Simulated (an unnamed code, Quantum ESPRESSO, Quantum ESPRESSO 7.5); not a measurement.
## 1T-NiS2, 1 layer: biaxial strain by an ASE script

Wanted: deformation of the bands of 1T-NiS2, 1 layer, driven from Python.

Calculated with Quantum ESPRESSO 7.5; plane-wave DFT, PBE, GBRV ultrasoft pseudopotentials (geometry by the unnamed code with PAW datasets; geometry under PBE).

Most raw output is cut from this account.

## 1. Set-up

The cell holds 3 atoms: 2 S and 1 Ni. Cell: a = 3.350 Å, b = 3.350 Å, c = 17.037 Å, α = 90.0°, β = 90.0°, γ = 120.0°. It derives from NiS2. Vacuum lies along c.

## 2. Relaxation with the unnamed code

A relaxation in the unnamed code fixes the structure of this slab for the runs on it.

input.yaml reads:

```yaml
crystal:
  lattice:
    - [3.35, 0.0, 0.0]
    - [-1.675, 2.9011851027, 0.0]
    - [0.0, 0.0, 17.0374127384]
  atoms:
    - { symbol: S, position: [0.6666666667, 0.3333333333, 0.4402076838] }
    - { symbol: Ni, position: [0.0, 0.0, 0.5] }
    - { symbol: S, position: [0.3333333333, 0.6666666667, 0.5597923162] }
kpoints:
  mp_grid: { grid: [12, 12, 1] }
hamiltonian:
  xc: pbe
scf:
  occupations: { method: fermi_dirac, width: 0.05 }
  convergence: { dr2_threshold: 1.0e-08 }
efield:
  axis: 3
  dipole_correction: true
  ramp_position: 0.97
  ramp_width: 0.04
relax:
  f_tol: 0.01
  cell: { fix: [c, alpha, beta] }
output:
  write_potential: true
  write_density: true
  volumetric_format: npy
```

Started as:

```bash
> dft run input.yaml --threads 4 --pin off --max-ram 8192MiB --backend cpu --events-out ev --progress --plain --runs-dir out
```

Run time: 7.8 s. Hardware: 4 threads of Arm Neoverse V1, shared host; peak memory 0.44 GiB; 28 s of CPU time.

Relaxation path:

| step | energy less that of the first step (eV) | largest force component (eV/Å) | pressure (GPa) | volume (Å³) |
| --- | --- | --- | --- | --- |
| 1 | 0.0000 | 2.0033 | 3.50 | 165.59 |
| 2 | -0.2625 | 0.5467 | 1.32 | 162.74 |
| 3 | -0.2892 | 0.0772 | 0.27 | 164.29 |
| 4 | -0.2903 | 0.0044 | 0.02 | 165.25 |
| 5* | -0.2903 | 0.0044 | 0.02 | 165.25 |

Relaxation steps marked * repeat the geometry before them on a plane-wave basis chosen anew for their cell, so energy and pressure can jump there.

Forces are held to the 6 operations that the run works with; a distortion that breaks them can't arise in this run.

| cell as run | before | after | change |
| --- | --- | --- | --- |
| a (Å) | 3.350 | 3.347 | -0.1 % |
| b (Å) | 3.350 | 3.347 | -0.1 % |

The atoms that moved most (Å, along periodic axes as changes of fractional coordinates times the final cell, across vacuum about the mean position):

| atom | dx | dy | dz | length |
| --- | --- | --- | --- | --- |
| S3 | 0.000 | 0.000 | 0.152 | 0.152 |
| S1 | 0.000 | 0.000 | -0.152 | 0.152 |

The relaxed structure:

```xyz
3
Lattice="3.3466 0.0000 0.0000 -1.6733 2.8982 0.0000 0.0000 0.0000 17.0374" Properties=species:S:1:pos:R:3
S     1.6733    0.9661    7.3483
Ni    0.0000    0.0000    8.5187
S     0.0000    1.9321    9.6891
```

Numbers from this step:

| Item | Value |
| --- | --- |
| free energy | -7644.5503 eV |
| energy at zero smearing | -7644.5502 eV |
| Fermi energy | -1.198 eV |
| gap by band count | 0.6201 eV |
| symmetry operations | 6 |
| dipole along the normal | -1.78e-5 e·Å |
| vacuum level at the upper face over a Fermi level inside the gap | 5.543 eV |
| vacuum level at the lower face over a Fermi level inside the gap | 5.543 eV |

## 3. Running the series

Under ESM bc1 levels count from the vacuum, or from the mean of the two vacuum levels where the sheet has a dipole, so band edges at unlike strains can be compared.

Level of this step: plane-wave DFT, PBE, GBRV ultrasoft pseudopotentials (Quantum ESPRESSO 7.5).

run.py reads:

```python
import json
import numpy as np
from ase import Atoms
from ase.calculators.espresso import Espresso, EspressoProfile

profile = EspressoProfile(command='mpirun -n 4 pw.x -nk 4', pseudo_dir='../pseudo')
pseudopotentials = {'Ni': 'ni_pbe_v1.4.uspp.F.UPF', 'S': 's_pbe_v1.4.uspp.F.UPF'}
system = {'ecutwfc': 40, 'ecutrho': 200, 'occupations': 'smearing', 'smearing': 'fd', 'degauss': 0.002}


def calculator(name, kpts, **extra):
    data = dict(control=dict(tprnfor=True, verbosity='high', disk_io='none'),
                system=system | extra,
                electrons=dict(conv_thr=1e-09, mixing_beta=0.4, mixing_mode='plain',
                               electron_maxstep=100))
    return Espresso(profile=profile, directory=name, pseudopotentials=pseudopotentials, kpts=kpts, input_data=data)


def centre(atoms):
    z = atoms.positions[:, 2]
    atoms.positions[:, 2] -= (z.max() + z.min()) / 2  # ESM wants the slab about z = 0
    return atoms

sheet = Atoms(
    ['S', 'Ni', 'S'],
    scaled_positions=[
        [0.6666666667, 0.3333333333, 0.4313057777],
        [0.0000000000, 0.0000000000, 0.4999999950],
        [0.3333333333, 0.6666666667, 0.5686942273]],
    cell=[
        [3.346578198930, 0.000000000000, 0.000000000000],
        [-1.673289099465, 2.898221736024, 0.000000000000],
        [0.000000000000, 0.000000000000, 17.037412738400]],
    pbc=True)

rows = []
for strain in [-0.03, -0.015, 0.0, 0.015, 0.03]:
    atoms = sheet.copy()
    atoms.set_cell(sheet.cell.array * [[1 + strain], [1 + strain], [1]], scale_atoms=True)
    atoms = centre(atoms)
    atoms.calc = calculator(f's{strain:+.3f}', (12, 12, 1), assume_isolated='esm', esm_bc='bc1', nbnd=19)
    energy = atoms.get_potential_energy()
    levels = np.array([atoms.calc.get_eigenvalues(kpt=i) for i in range(len(atoms.calc.get_ibz_k_points()))])
    top, bottom = levels[:, 14].max(), levels[:, 15].min()
    direct = (levels[:, 15] - levels[:, 14]).min()
    rows.append([strain, energy, top, bottom, direct])
    print(f'strain {strain:+.3f}: E = {energy:.5f} eV, valence top {top:.3f}, conduction bottom {bottom:.3f}, '
          f'gap {bottom - top:.3f}, least direct gap {direct:.3f} eV')

x, energy, top, bottom, direct = np.array(rows).T
area = np.linalg.norm(np.cross(*sheet.cell[:2]))
stiffness = np.polyfit(x, energy, 2)[0] / area * 16.0218  # C11 + C12, heights clamped
print(f'valence and conduction edges move by {np.polyfit(x, top, 1)[0]:.2f} and {np.polyfit(x, bottom, 1)[0]:.2f} eV per unit biaxial strain')
print(f'C11 + C12 with clamped heights: {stiffness:.1f} N/m')
json.dump(dict(rows=rows, stiffness=stiffness), open('result.json', 'w'))
```

Started as:

```bash
> OMP_NUM_THREADS=1 python run.py
```

Read from the output:

* biaxial stiffness: 153.5 N/m

Band edge from the vacuum level against biaxial strain:

| biaxial strain (%) | valence top (eV) | conduction bottom (eV) |
| --- | --- | --- |
| -3.00 | -5.57 | -5.17 |
| -1.50 | -5.70 | -5.18 |
| 0.00 | -5.82 | -5.20 |
| 1.50 | -5.93 | -5.26 |
| 3.00 | -6.03 | -5.34 |

Gap against biaxial strain:

| biaxial strain (%) | on the mesh (eV) | least direct (eV) |
| --- | --- | --- |
| -3.00 | 0.407 | 1.16 |
| -1.50 | 0.521 | 1.16 |
| 0.00 | 0.620 | 1.07 |
| 1.50 | 0.665 | 0.97 |
| 3.00 | 0.690 | 0.878 |

Energy over the lowest against biaxial strain:

| biaxial strain (%) | energy over the lowest (meV) |
| --- | --- |
| -3.00 | 93.9 |
| -1.50 | 23.6 |
| 0.00 | 0 |
| 1.50 | 18.3 |
| 3.00 | 73.4 |

## 4. Running the series: PBE, PseudoDojo norm-conserving

Level of this step: plane-wave DFT, PBE, PseudoDojo norm-conserving pseudopotentials (Quantum ESPRESSO 7.5).

run.py is the input of step 3 with these lines changed:

```diff
@@ -6,4 +6,4 @@
 profile = EspressoProfile(command='mpirun -n 4 pw.x -nk 4', pseudo_dir='../pseudo')
-pseudopotentials = {'Ni': 'ni_pbe_v1.4.uspp.F.UPF', 'S': 's_pbe_v1.4.uspp.F.UPF'}
-system = {'ecutwfc': 40, 'ecutrho': 200, 'occupations': 'smearing', 'smearing': 'fd', 'degauss': 0.002}
+pseudopotentials = {'Ni': 'Ni.dojo-sr-pbe-0.4.1-standard.upf', 'S': 'S.dojo-sr-pbe-0.4.1-standard.upf'}
+system = {'ecutwfc': 90, 'ecutrho': 360, 'occupations': 'smearing', 'smearing': 'fd', 'degauss': 0.002}
```

Started as:

```bash
> OMP_NUM_THREADS=1 python run.py
```

Numbers from this step:

```
biaxial stiffness : 153.2 N/m
```

The band edge from the vacuum level by biaxial strain:

| biaxial strain (%) | valence top (eV) | conduction bottom (eV) |
| --- | --- | --- |
| -3.00 | -5.57 | -5.17 |
| -1.50 | -5.70 | -5.18 |
| 0.00 | -5.81 | -5.20 |
| 1.50 | -5.92 | -5.26 |
| 3.00 | -6.02 | -5.34 |

Gap against biaxial strain:

| biaxial strain (%) | on the mesh (eV) | least direct (eV) |
| --- | --- | --- |
| -3.00 | 0.399 | 1.14 |
| -1.50 | 0.513 | 1.14 |
| 0.00 | 0.612 | 1.05 |
| 1.50 | 0.657 | 0.957 |
| 3.00 | 0.683 | 0.866 |

Table of energy over the lowest by biaxial strain:

| biaxial strain (%) | energy over the lowest (meV) |
| --- | --- |
| -3.00 | 90.5 |
| -1.50 | 21.7 |
| 0.00 | 0 |
| 1.50 | 19.9 |
| 3.00 | 76.3 |

## 5. The script, with ecutwcf = 40

One more run, with a changed input.

Level of this step: plane-wave DFT, PBE, GBRV ultrasoft pseudopotentials (Quantum ESPRESSO 7.5).

run.py is the input of step 3 with these lines changed:

```diff
@@ -7,3 +7,3 @@
 pseudopotentials = {'Ni': 'ni_pbe_v1.4.uspp.F.UPF', 'S': 's_pbe_v1.4.uspp.F.UPF'}
-system = {'ecutwfc': 40, 'ecutrho': 200, 'occupations': 'smearing', 'smearing': 'fd', 'degauss': 0.002}
+system = {'ecutwfc': 40, 'ecutrho': 200, 'occupations': 'smearing', 'smearing': 'fd', 'degauss': 0.002, 'ecutwcf': 40}
 
@@ -14,3 +14,3 @@
                 electrons=dict(conv_thr=1e-09, mixing_beta=0.4, mixing_mode='plain',
-                               electron_maxstep=100))
+                               electron_maxstep=60))
     return Espresso(profile=profile, directory=name, pseudopotentials=pseudopotentials, kpts=kpts, input_data=data)
@@ -36,3 +36,3 @@
 rows = []
-for strain in [-0.03, -0.015, 0.0, 0.015, 0.03]:
+for strain in [-0.03, -0.015, 0.0]:
     atoms = sheet.copy()
```

Started as:

```bash
> OMP_NUM_THREADS=1 python run.py
```

The input was rejected at the start.

A key was misspelt on purpose.

The namelist reader stops at a key that the namelist doesn't hold; the line has to be put right or, where the proper key already stands in the input, deleted.

## 6. By hand

Under equal strain ε in the plane, E = A (C11 + C12) ε². From the points at ±1.5 %: d²E/dε² = (23.62 + 18.26 − 2 × 0.00) meV / 0.015² = 186 eV, and 186/(2 × 9.699 Å²) × 16.02 = 154 N/m.

## 7. Outcome

* C11 + C12, heights clamped, PBE, GBRV ultrasoft: 153 N/m
* gap on the mesh at zero strain, PBE, GBRV ultrasoft: 0.62 eV
* valence top below the vacuum at zero strain, PBE, GBRV ultrasoft: 5.82 eV
* shift of the valence top per unit biaxial strain, PBE, GBRV ultrasoft: -7.5 eV
* C11 + C12, heights clamped, PBE, PseudoDojo norm-conserving: 153 N/m
* gap on the mesh at zero strain, PBE, PseudoDojo norm-conserving: 0.61 eV
* valence top below the vacuum at zero strain, PBE, PseudoDojo norm-conserving: 5.81 eV
* shift of the valence top per unit biaxial strain, PBE, PseudoDojo norm-conserving: -7.5 eV

What this shows: The sheet's biaxial stiffness comes to 153 N/m and its gap at zero strain to 0.62 eV (PBE, GBRV ultrasoft). From −3 % to +3 % the gap on the mesh goes from 0.41 to 0.69 eV; it is indirect at every strain. The conduction bottom bends along the series, so the script's straight-line slope describes it poorly. Heights are clamped under strain, which makes a sheet with several atomic planes too stiff. Semilocal gaps are too small.

[Logs are printed without paths, hosts, clocks, repeated set-up lines and the standing remarks that a program may print on its own settings, such as how far it seeks lower states.]

[Hosts, paths, dates, database ids (printed as entryN), source tags and the programs' standing remarks are cut or masked in the printed files.]

[Maps of the electrostatic potential energy from the unnamed code leave out the sawtooth potential of an applied field or a dipole correction, so their vacuum need not be flat; planar profiles and work functions include it.]
